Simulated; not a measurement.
# Electron–phonon scattering in Pd-Au-Pd stack of (111) layers

How good a conductor is Pd-Au-Pd stack of (111) layers when only phonons scatter, and how much computing does the answer need?

Method: DFT PBE, scalar-relativistic, plane waves, PAW.

## (1) Starting point

The cell holds 3 atoms: 2 Pd and 1 Au. Its edges and angles: a = 2.885 Å, b = 2.885 Å, c = 15.711 Å, α = 90.0°, β = 90.0°, γ = 120.0°. Vacuum lies along c.

## (2) Relaxation

Lattice constant and positions set the bands and the force constants, so the cell is relaxed first.

File input.yaml:

```yaml
crystal:
  lattice:
    - [2.885, 0.0, 0.0]
    - [-1.4425, 2.49848, 0.0]
    - [0.0, 0.0, 15.71118]
  atoms:
    - { symbol: Pd, position: [0.0, 0.0, 0.35006923] }
    - { symbol: Au, position: [0.33333333, 0.66666667, 0.5] }
    - { symbol: Pd, position: [0.66666667, 0.33333333, 0.64993077] }
  periodic: [true, true, false]
kpoints:
  mp_grid: { grid: [12, 12, 1] }
hamiltonian:
  xc: pbe
scf:
  occupations: { method: gaussian, width: 0.1 }
output:
  forces: true
  stress: true
  eigenvalues: true
  write_density: true
  write_potential: true
  elf: true
  volumetric_format: npy
relax:
  adjacent_minimum: "off"
  f_tol: 0.005
  max_steps: 80
  cell: { stress_2d_tol: 0.02 }
```

On the command line:

```sh
dft run input.yaml --threads 4 --pin off --max-ram 16384MiB --backend cpu --events-out ev --progress --plain --runs-dir out
```

Numbers of over 12 decimals in the logs are rounded to 6 here.

Log:

```text
Warning: crystal.periodic: the lattice vector that does not repeat stood 0.000° off the slab's normal, 15.711 Å along it as the deck builds it. The run solves the slab on a vector along the normal, 33.222 Å long, with every atom where it was (on the deck's vector they left 11.00 Å outside them, and the widest stretch free of ions among them is 2.36 Å). A fractional position that the run reports is one of the run's ce [...]
crystal.periodic: the lattice vector that does not repeat stood 0.000° off the slab's normal, 15.711 Å along it as the deck builds it. The run solves the slab on a vector along the normal, 33.222 Å long, with every atom where it was (on the deck's vector they left 11.00 Å outside them, and the widest stretch free of ions among them is 2.36 Å). A fractional position that the run reports is one of the run's cell, which [...]
Engine: dft, aarch64-unknown-linux-gnu
Pseudopotentials: kind: paw
Pseudopotential: Pd, paw, valence charge 18, recommended cutoff 420 eV (normal), Pd.paw
Pseudopotential: Au, paw, valence charge 19, recommended cutoff 420 eV (normal), Au.paw
Functional definition: PBE
  parameter kappa = 0.804
  parameter beta = 0.066725
  exchange = pbe_x(kappa = kappa, mu = beta*pi^2/3)
  correlation = pbe_c(beta = beta)
Crystal: 3 atoms, lattice volume = 239.471 Å³
Basis set: ecut = 420 eV, 4635 PW (Γ), exchange–correlation on 40×40×450 points (8 copies of the dense FFT grid, shifted against one another)
Bands: 33, of which v1, the nominal top of the filled ones, is band 28 counted from 1 (27 counted from 0)
Symmetry: 12 space group operations
Space group: P-3m1 (ITA 164), of the structure as read, at distance tolerance 6.2e-5 Å
k-points: 19 of 144
Non-local potential: Pd, projectors of the file, l = 0: 2, l = 1: 2, l = 2: 2, l = 3: 1
Non-local potential: Au, projectors of the file, l = 0: 3, l = 1: 2, l = 2: 2, l = 3: 1
PAW form: soft (Blöchl's): semilocal exchange-correlation on the pseudo side does not see the compensation charge
PAW one-centre angular grid: Pd, 590 points (default); XC on 64 Gauss nodes
PAW one-centre angular grid: Au, 590 points (default); XC on 64 Gauss nodes
Initial density: superposition of atomic densities (neutral atoms: chi_scale 0, normalization atom), corrected by the library's trained network
Initial wavefunctions: pseudopotential atomic-orbital guess
Functional: x = pbe(κ = 0.804, μ = 0.219515), c = pbe(β = 0.066725)
SCF iter   1: F=—  HF=-27093.890196 eV  |F-HF|=—  |Δ(HF+E_count)|=         —  Δρ=4.90e-3  dr2=3.95e-2  ethr=1.77e-3  ⟨swp⟩=15.1  Hψ=4933  notcnv=0
preconditioner: auto → LDOS  [metal: Δε(μ)=0.087 eV  Ē_g=6.900 eV  σ=0.100 eV  W_gap=0.44  n_scr=22 (ndim 8)  ℏωp=13.4 eV  f_vac=0.745  D(μ)=1.57/eV (n_scr^D=10)  β→1.0]
SCF iter   2: F=—  HF=-27093.899721 eV  |F-HF|=—  |Δ(HF+E_count)|=   9.53e-3  Δρ=3.60e-3  dr2=8.20e-2  ethr=7.19e-5  ⟨swp⟩=3.4  Hψ=1763  notcnv=0  defer=17
SCF iter   3: F=—  HF=-27093.885578 eV  |F-HF|=—  |Δ(HF+E_count)|=   1.41e-2  Δρ=1.10e-3  dr2=1.72e-2  ethr=7.19e-5  ⟨swp⟩=3.3  Hψ=1343  notcnv=0  defer=17
SCF iter   4: F=—  HF=-27093.883000 eV  |F-HF|=—  |Δ(HF+E_count)|=   2.58e-3  Δρ=3.12e-4  dr2=5.35e-4  ethr=3.12e-5  ⟨swp⟩=3.0  Hψ=1013  notcnv=0  defer=17
SCF iter   5: F=—  HF=-27093.882970 eV  |F-HF|=—  |Δ(HF+E_count)|=   2.94e-5  Δρ=1.06e-4  dr2=2.59e-5  ethr=9.73e-7  ⟨swp⟩=3.6  Hψ=1478  notcnv=0  defer=17
SCF iter   6: F=—  HF=-27093.882935 eV  |F-HF|=—  |Δ(HF+E_count)|=   3.50e-5  Δρ=1.95e-5  dr2=6.88e-7  ethr=4.72e-8  ⟨swp⟩=3.5  Hψ=1438  notcnv=0  defer=17
SCF iter   7: F=—  HF=-27093.882938 eV  |F-HF|=—  |Δ(HF+E_count)|=   2.44e-6  Δρ=5.11e-6  dr2=1.08e-7  ethr=1.82e-10  ⟨swp⟩=27.5  Hψ=7809  notcnv=0
iter 8 did not close the SCF: its close was put off until two iterations running show no level that it waits for move by more than its bar (scf_convergence_deferred on its scf_iter line)
SCF iter   8: F=-27093.882938 eV  HF=-27093.882938 eV  |F-HF|=1.51e-8  |Δ(HF+E_count)|=   1.81e-7  Δρ=8.58e-7  dr2=1.61e-9  ethr=1.82e-10  ⟨swp⟩=16.8  Hψ=5591  notcnv=0
SCF iter   9: F=-27093.882938 eV  HF=-27093.882938 eV  |F-HF|=9.17e-10  |Δ(HF+E_count)|=   1.48e-8  Δρ=1.82e-7  dr2=7.12e-11  ethr=2.93e-12  ⟨swp⟩=11.1  Hψ=5041  notcnv=0
SCF 1 converged in 9 iterations: F = -27093.882938 eV  dr2 = 7.12e-11
  greatest PAW one-centre occupation: 1.000 electrons in one spin orbital (limit 2), on the Au atom at site 1 (counted from 0), in its partial waves of l = 0
relax step   1: F+E_penalty+E_count = -27093.88293778 eV  Δ(F+E_penalty+E_count) = +0.000e0 eV  max|allowed force component| = 1.869e-1 eV/Å  Δτ_max = 0.0000 Å  P = -7.554 N/m  Ω = 239.471 Å³  fix = [c, alpha, beta]  reactions: c -0.000 N/m  (9 SCF iters, dr2 threshold 1.00e-7 eV, accepted)
Crystal: 3 atoms, lattice volume = 217.924 Å³
Basis set: ecut = 420 eV, 4257 PW (Γ), exchange–correlation on 40×40×450 points (8 copies of the dense FFT grid, shifted against one another)
Initial density: handed on by an earlier stage of this run
Initial wavefunctions: those handed on with the density
iter 1 solved again at ethr=2.88e-4 eV; its pass at ethr=3.10e-3 eV (dr2=1.59e-1 eV) is discarded
SCF iter   1: F=—  HF=-27093.965162 eV  |F-HF|=—  |Δ(HF+E_count)|=         —  Δρ=7.11e-3  dr2=1.60e-1  ethr=2.88e-4  ⟨swp⟩=2.2  Hψ=4829  notcnv=0
preconditioner: auto → LDOS  [insulator: Δε(μ)=0.161 eV  Ē_g=7.539 eV  σ=0.100 eV  W_gap=0.68  n_scr=22 (ndim 8)  ℏωp=14.0 eV  f_vac=0.748  D(μ)=1.21/eV (n_scr^D=10)  ε∞_Penn≈4.5  β→1.0]
SCF iter   2: F=—  HF=-27094.061354 eV  |F-HF|=—  |Δ(HF+E_count)|=   9.62e-2  Δρ=1.03e-2  dr2=6.80e-1  ethr=2.88e-4  ⟨swp⟩=5.0  Hψ=1746  notcnv=0  defer=2  recentre
SCF iter   3: F=—  HF=-27093.938780 eV  |F-HF|=—  |Δ(HF+E_count)|=   1.23e-1  Δρ=2.05e-3  dr2=1.44e-2  ethr=2.88e-4  ⟨swp⟩=4.7  Hψ=1782  notcnv=0  defer=6
SCF iter   4: F=—  HF=-27093.936728 eV  |F-HF|=—  |Δ(HF+E_count)|=   2.05e-3  Δρ=5.10e-4  dr2=6.15e-4  ethr=2.62e-5  ⟨swp⟩=3.1  Hψ=1342  notcnv=0  defer=8
SCF iter   5: F=—  HF=-27093.936650 eV  |F-HF|=—  |Δ(HF+E_count)|=   7.80e-5  Δρ=9.89e-5  dr2=3.17e-5  ethr=1.12e-6  ⟨swp⟩=3.7  Hψ=1469  notcnv=0  defer=8
SCF iter   6: F=—  HF=-27093.936615 eV  |F-HF|=—  |Δ(HF+E_count)|=   3.47e-5  Δρ=3.98e-5  dr2=1.00e-6  ethr=5.77e-8  ⟨swp⟩=3.3  Hψ=1286  notcnv=0  defer=8
iter 7 did not close the SCF: its close was put off until two iterations running show no level that it waits for move by more than its bar (scf_convergence_deferred on its scf_iter line)
[...]
iter 1 solved again at ethr=1.36e-4 eV; its pass at ethr=3.10e-3 eV (dr2=7.48e-2 eV) is discarded
SCF iter   1: F=—  HF=-27094.024087 eV  |F-HF|=—  |Δ(HF+E_count)|=         —  Δρ=5.58e-3  dr2=7.63e-2  ethr=1.36e-4  ⟨swp⟩=3.1  Hψ=4521  notcnv=0
preconditioner: auto → LDOS  [metal: Δε(μ)=0.056 eV  Ē_g=7.385 eV  σ=0.100 eV  W_gap=0.31  n_scr=22 (ndim 8)  ℏωp=13.8 eV  f_vac=0.744  D(μ)=1.51/eV (n_scr^D=10)  β→1.0]
SCF iter   2: F=—  HF=-27094.071616 eV  |F-HF|=—  |Δ(HF+E_count)|=   4.75e-2  Δρ=6.07e-3  dr2=3.71e-1  ethr=1.36e-4  ⟨swp⟩=3.8  Hψ=1520  notcnv=0  defer=1  recentre
SCF iter   3: F=—  HF=-27094.010688 eV  |F-HF|=—  |Δ(HF+E_count)|=   6.09e-2  Δρ=1.93e-3  dr2=1.01e-2  ethr=1.36e-4  ⟨swp⟩=4.0  Hψ=1694  notcnv=0  defer=1
SCF iter   4: F=—  HF=-27094.009471 eV  |F-HF|=—  |Δ(HF+E_count)|=   1.22e-3  Δρ=2.79e-4  dr2=8.98e-5  ethr=1.84e-5  ⟨swp⟩=3.1  Hψ=1281  notcnv=0  defer=2
SCF iter   5: F=—  HF=-27094.009467 eV  |F-HF|=—  |Δ(HF+E_count)|=   4.03e-6  Δρ=5.90e-5  dr2=8.57e-6  ethr=1.63e-7  ⟨swp⟩=3.8  Hψ=1530  notcnv=0  defer=2
SCF iter   6: F=—  HF=-27094.009467 eV  |F-HF|=—  |Δ(HF+E_count)|=   1.17e-8  Δρ=1.95e-5  dr2=7.00e-7  ethr=1.56e-8  ⟨swp⟩=3.6  Hψ=1317  notcnv=0  defer=2
SCF iter   7: F=-27094.009466 eV  HF=-27094.009467 eV  |F-HF|=9.47e-8  |Δ(HF+E_count)|=   4.22e-8  Δρ=8.47e-6  dr2=1.53e-7  ethr=5.45e-10  ⟨swp⟩=25.2  Hψ=7886  notcnv=0
SCF 3 converged in 7 iterations: F = -27094.009466 eV  dr2 = 1.53e-7
relax step   3: F+E_penalty+E_count = -27094.00946647 eV  Δ(F+E_penalty+E_count) = -7.285e-2 eV  max|allowed force component| = 6.537e-2 eV/Å  Δτ_max = 0.0690 Å  P = -1.284 N/m  Ω = 225.171 Å³  energy of the carried Pulay correction = +1.205e-3 eV  fix = [c, alpha, beta]  reactions: c -0.000 N/m  (7 SCF iters, dr2 threshold 3.00e-7 eV, accepted)
[...]
relax step   4: F+E_penalty+E_count = -27094.01491836 eV  Δ(F+E_penalty+E_count) = -5.452e-3 eV  max|allowed force component| = 3.228e-2 eV/Å  Δτ_max = 0.0184 Å  P = -0.296 N/m  Ω = 222.869 Å³  energy of the carried Pulay correction = +1.406e-3 eV  fix = [c, alpha, beta]  reactions: c -0.000 N/m  (7 SCF iters, dr2 threshold 3.00e-7 eV, accepted)
[...]
relax step   5: F+E_penalty+E_count = -27094.01560399 eV  Δ(F+E_penalty+E_count) = -6.856e-4 eV  max|allowed force component| = 5.680e-4 eV/Å  Δτ_max = 0.0112 Å  P = -0.016 N/m  Ω = 222.045 Å³  energy of the carried Pulay correction = +1.479e-3 eV  fix = [c, alpha, beta]  reactions: c -0.000 N/m  (6 SCF iters, dr2 threshold 1.01e-7 eV, accepted)
Initial wavefunctions: pseudopotential atomic-orbital guess (no wavefunctions were taken with the density)
iter 1 solved again at ethr=3.67e-6 eV; its pass at ethr=3.10e-3 eV (dr2=2.02e-3 eV) is discarded
SCF iter   1: F=—  HF=-27094.013704 eV  |F-HF|=—  |Δ(HF+E_count)|=         —  Δρ=1.10e-4  dr2=4.34e-6  ethr=3.67e-6  ⟨swp⟩=4.8  Hψ=7149  notcnv=0
eigensolver tolerance schedule: the retry pair's looser diagonalisation over-reported the residual by 464.74 of it (diagonalisation noise at 1.23 of the residual, at the tolerance the schedule requests for it); recorded, not acted on — ethr = c·dr2/N_el stays at c = 1.0e-1
preconditioner: auto → LDOS  [insulator: Δε(μ)=0.115 eV  Ē_g=7.395 eV  σ=0.100 eV  W_gap=0.54  n_scr=22 (ndim 8)  ℏωp=13.9 eV  f_vac=0.742  D(μ)=1.35/eV (n_scr^D=10)  ε∞_Penn≈4.5  β→1.0]
SCF iter   2: F=—  HF=-27094.013688 eV  |F-HF|=—  |Δ(HF+E_count)|=   1.57e-5  Δρ=3.79e-5  dr2=3.29e-6  ethr=7.89e-9  ⟨swp⟩=4.8  Hψ=1997  notcnv=0
SCF iter   3: F=—  HF=-27094.013688 eV  |F-HF|=—  |Δ(HF+E_count)|=   3.90e-7  Δρ=3.35e-5  dr2=3.67e-6  ethr=5.97e-9  ⟨swp⟩=3.2  Hψ=1375  notcnv=0
SCF iter   4: F=—  HF=-27094.013687 eV  |F-HF|=—  |Δ(HF+E_count)|=   2.87e-7  Δρ=1.85e-5  dr2=9.25e-7  ethr=5.97e-9  ⟨swp⟩=1.5  Hψ=751  notcnv=0
SCF iter   5: F=—  HF=-27094.013687 eV  |F-HF|=—  |Δ(HF+E_count)|=   4.13e-8  Δρ=1.49e-6  dr2=1.31e-8  ethr=1.68e-9  ⟨swp⟩=2.9  Hψ=1196  notcnv=0
SCF iter   6: F=—  HF=-27094.013687 eV  |F-HF|=—  |Δ(HF+E_count)|=   1.15e-8  Δρ=1.45e-6  dr2=3.86e-9  ethr=2.38e-11  ⟨swp⟩=3.6  Hψ=1467  notcnv=0
SCF iter   7: F=—  HF=-27094.013687 eV  |F-HF|=—  |Δ(HF+E_count)|=   3.73e-9  Δρ=6.55e-7  dr2=3.27e-9  ethr=7.03e-12  ⟨swp⟩=3.6  Hψ=1427  notcnv=0
SCF iter   8: F=—  HF=-27094.013687 eV  |F-HF|=—  |Δ(HF+E_count)|=  2.73e-10  Δρ=3.35e-7  dr2=4.70e-10  ethr=5.94e-12  ⟨swp⟩=2.7  Hψ=978  notcnv=0
SCF iter   9: F=-27094.013687 eV  HF=-27094.013687 eV  |F-HF|=3.46e-10  |Δ(HF+E_count)|=  2.51e-10  Δρ=3.08e-8  dr2=1.03e-12  ethr=1.00e-12  ⟨swp⟩=14.2  Hψ=5815  notcnv=0
SCF 6 converged in 9 iterations: F = -27094.013687 eV  dr2 = 1.03e-12
relax step   6: F+E_penalty+E_count = -27094.01368747 eV  Δ(F+E_penalty+E_count) = +1.917e-3 eV  max|allowed force component| = 1.009e-3 eV/Å  Δτ_max = 0.0000 Å  P = +0.006 N/m  Ω = 222.045 Å³  fix = [c, alpha, beta]  reactions: c +0.000 N/m  stress off target by 5.79e-3 N/m on what of the cell is left free  SCF on the basis re-selected at this cell (its energy is not comparable with the rows above)  (9 SCF iters)
basis re-selected at this cell: Δ(F+E_penalty+E_count) = +1.917e-3 eV, ΔP = +0.022 N/m vs the last step (what re-selecting the basis moved, of the pressure what is left beyond the Pulay correction that the steps carried, after the strain that the cell walked since its last selection, with what the two solves' SCF thresholds leave and, on support functions, any second-order correction that the steps lacked; it is no m [...]
SCF converged after 9 iterations
Free energy (F): -27094.013687 eV
Harris-Foulkes:  -27094.013687 eV  (|F-HF|=3.46e-10)
Internal energy: -27094.006936 eV  (E = F + TS)
E sigma→0 (E₀):  -27094.010312 eV
Entropy (-TS):   -0.006751 eV (-2.250 meV/atom)
Fermi energy:    -5.285413 eV
--- Per-component energies (eV) ---
  E_band       = -1844.140785
  E_kinetic    = 1632.382331
  E_local      = -252287.144642  (includes V_loc(G=0)·N_el)
  E_nonlocal   = 510.540603
  E_hartree    = 125009.219479
  E_xc         = -563.418970
  E_vxc        = -695.703189  (∫ρ·V_xc dr)
  E_paw        = -17208.684320  (= ΣΔE_a)
  E_vpaw       = -1022.656817  (= ΣTr[D̂ρ^β])
  E_aug_tail   = 0.001870  (compensation charges beyond the density's cutoff)
  E_ewald      = 115813.096714
  E_smearing   = -0.006751  (= −TS)
  E_closure    = 0.000000  (closes the sum)
  Σ components = -27094.013687   (vs F -27094.013687, Δ=0.00e0)
--- Forces (eV/Å), atoms counted from 1 ---
  atom   1  Pd     0.00000000     0.00000000    -0.00100890
  atom   2  Au     0.00000000    -0.00000000     0.00000000
  atom   3  Pd     0.00000000    -0.00000000     0.00100890
  max |Σ_I F_I| component: 2.17e-19 eV/Å
--- 2D stress c σ (N/m, compression-positive) ---
        0.005793       0.000000      -0.000000
        0.000000       0.005793       0.000000
       -0.000000       0.000000       0.000000
  P = ½ c Tr σ = 0.0058 N/m
--- Band table (eV; the first three rows and the last of 19) ---
  k-point 0: bands = [... 24 lower, -7.0473, -5.7067, -5.7067, -5.5269, -5.5269, -5.4884, -4.1460, -0.2408, ... 1 higher]
  k-point 1: bands = [... 24 lower, -6.9145, -6.1396, -5.9389, -5.7293, -5.5437, -4.9796, -3.5007, -0.0802, ... 1 higher]
  k-point 2: bands = [... 24 lower, -6.7086, -6.5650, -6.2130, -5.7984, -5.5842, -4.3317, -2.2958, 0.3966, ... 1 higher]
  k-point 18: bands = [... 24 lower, -6.2100, -5.8029, -5.8029, -0.7978, 0.7708, 0.7708, 1.7986, 2.9923, ... 1 higher]
--- Relaxed structure (5 steps of the walk, 5 accepted, 1 SCFs on fresh bases) ---
  F+E_penalty+E_count = -27094.01368747 eV   max|allowed force component| = 1.009e-3 eV/Å   (the final SCF, on the basis selected at the relaxed cell)
  cell:  # Å, volume = 222.0451 Å³
    - [2.778050, 0.0, 0]
    - [-1.389025, 2.405862, 0]
    - [0, 0, 33.222357]
  atoms:
    - { symbol: Pd, position: [-1.7951308670555655e-18, 0, 0.164335] }
    - { symbol: Au, position: [0.333333, 0.666667, 0.236455] }
    - { symbol: Pd, position: [0.666667, 0.333333, 0.308575] }
```

Elapsed: 22 s, on 4 threads of Arm Neoverse V1, shared host; peak memory 0.6 GiB.

The steps of the relaxation:

```tsv
step	energy less that of the first step (eV)	largest force component (eV/Å)	volume (Å³)
1	0.0000	0.1869	239.47
2	-0.0537	0.6363	217.92
3	-0.1265	0.0654	225.17
4	-0.1320	0.0323	222.87
5	-0.1327	0.0006	222.05
6*	-0.1307	0.0010	222.05
```

Relaxation steps marked * repeat the geometry before them on a plane-wave basis chosen anew for their cell, so energy and pressure can jump there.

Forces are held to the 12 operations that the run works with; a distortion that breaks them can't arise in this run.

```tsv
cell as run	before	after	change
a (Å)	2.885	2.778	-3.7 %
b (Å)	2.885	2.778	-3.7 %
```

The atoms that moved most (Å, along periodic axes as changes of fractional coordinates times the final cell, across vacuum about the mean position):

```tsv
atom	dx	dy	dz	length
Pd3	0.000	0.000	0.040	0.040
Pd1	0.000	0.000	-0.040	0.040
```

The relaxed structure:

```xyz
3
Lattice="2.7780 0.0000 0.0000 -1.3890 2.4059 0.0000 0.0000 0.0000 33.2224" Properties=species:S:1:pos:R:3
Pd    0.0000    0.0000    5.4596
Au    0.0000    1.6039    7.8556
Pd    1.3890    0.8020   10.2516
```

Numbers from this step:

- metallic on mesh: yes
- gap on the k-mesh: 0 eV

Electrostatic potential energy in the ca plane at fractional y = 0.000, with atoms of Pd within 0.2 Å of it. With pseudopotentials it is smooth inside the atoms' cores, unlike the true potential.

Values in eV, 5 rows by 16 columns, each cell a mean:
```
  0   0   0   0 -12 -43 -18  -5  -5  -2  -5  -1   0   0   0   0
  0   0   0   0  -3 -18  -6 -14 -14  -6 -16  -3   0   0   0   0
  0   0   0   0  -2  -6  -4 -20 -20  -8 -23  -4   0   0   0   0
  0   0   0   0  -6 -30 -10 -10 -10  -4 -10  -2   0   0   0   0
  0   0   0  -1 -14 -43 -21  -4  -4  -2  -3  -1   0   0   0   0
```
Columns run along c (16.0 Å, from fractional 0.00 to 0.48 of the cell; values clipped at the 3rd and 97th percentile), rows up along a (2.8 Å). Atoms in or near the plane, at fractional coordinates: Pd at (0.16, 0.00).

Valence density in the ca plane at fractional y = 0.000, with atoms of Pd within 0.2 Å of it. It is the smooth field of the valence electrons, not physical close to the nuclei.

Ten steps, logarithmic in the rise over the least value, from '0' (0 e/Å³) to '9' (13 e/Å³), each cell a mean:
```
00000000000137998532222211112210000000000000
00000000000025776422233221223221000000000000
00000000000012443222344322234421000000000000
00000000000011222112455422345531000000000000
00000000000012332222455422245431000000000000
00000000000014565322344321233321000000000000
00000000000136898522222211122211000000000000
00000000000137999632222111112110000000000000
```
Columns run along c (16.0 Å, from fractional 0.00 to 0.48 of the cell), rows up along a (2.8 Å). Atoms in or near the plane, at fractional coordinates: Pd at (0.16, 0.00).

ELF in the ca plane at fractional y = 0.000, with atoms of Pd within 0.2 Å of it. It is the smooth field of the valence electrons, not physical close to the nuclei.

Ten even steps from '0' (0.00) to '9' (0.52), each cell a mean:
```
00000000001259979843343322233333210000000000
00000000001247999533455432334433210000000000
00000000001234554334577543356543210000000000
00000000001223333334688643467753210000000000
00000000001233443334677643367643210000000000
00000000001235787433455433344433210000000000
00000000001248999733444332233333210000000000
00000000001259758843333322233433210000000000
```
Columns run along c (16.0 Å, from fractional 0.00 to 0.48 of the cell), rows up along a (2.8 Å). Atoms in or near the plane, at fractional coordinates: Pd at (0.16, 0.00).

The relaxation ends with a largest force component of 0.0010 eV/Å.

(Part 1 of 4 ends here.)

[Logs are printed without paths, hosts, clocks, repeated set-up lines and the standing remarks that a program may print on its own settings, such as how far it seeks lower states.]

[Hosts, paths, dates, database ids (printed as entryN), source tags and the programs' standing remarks are cut or masked in the printed files.]
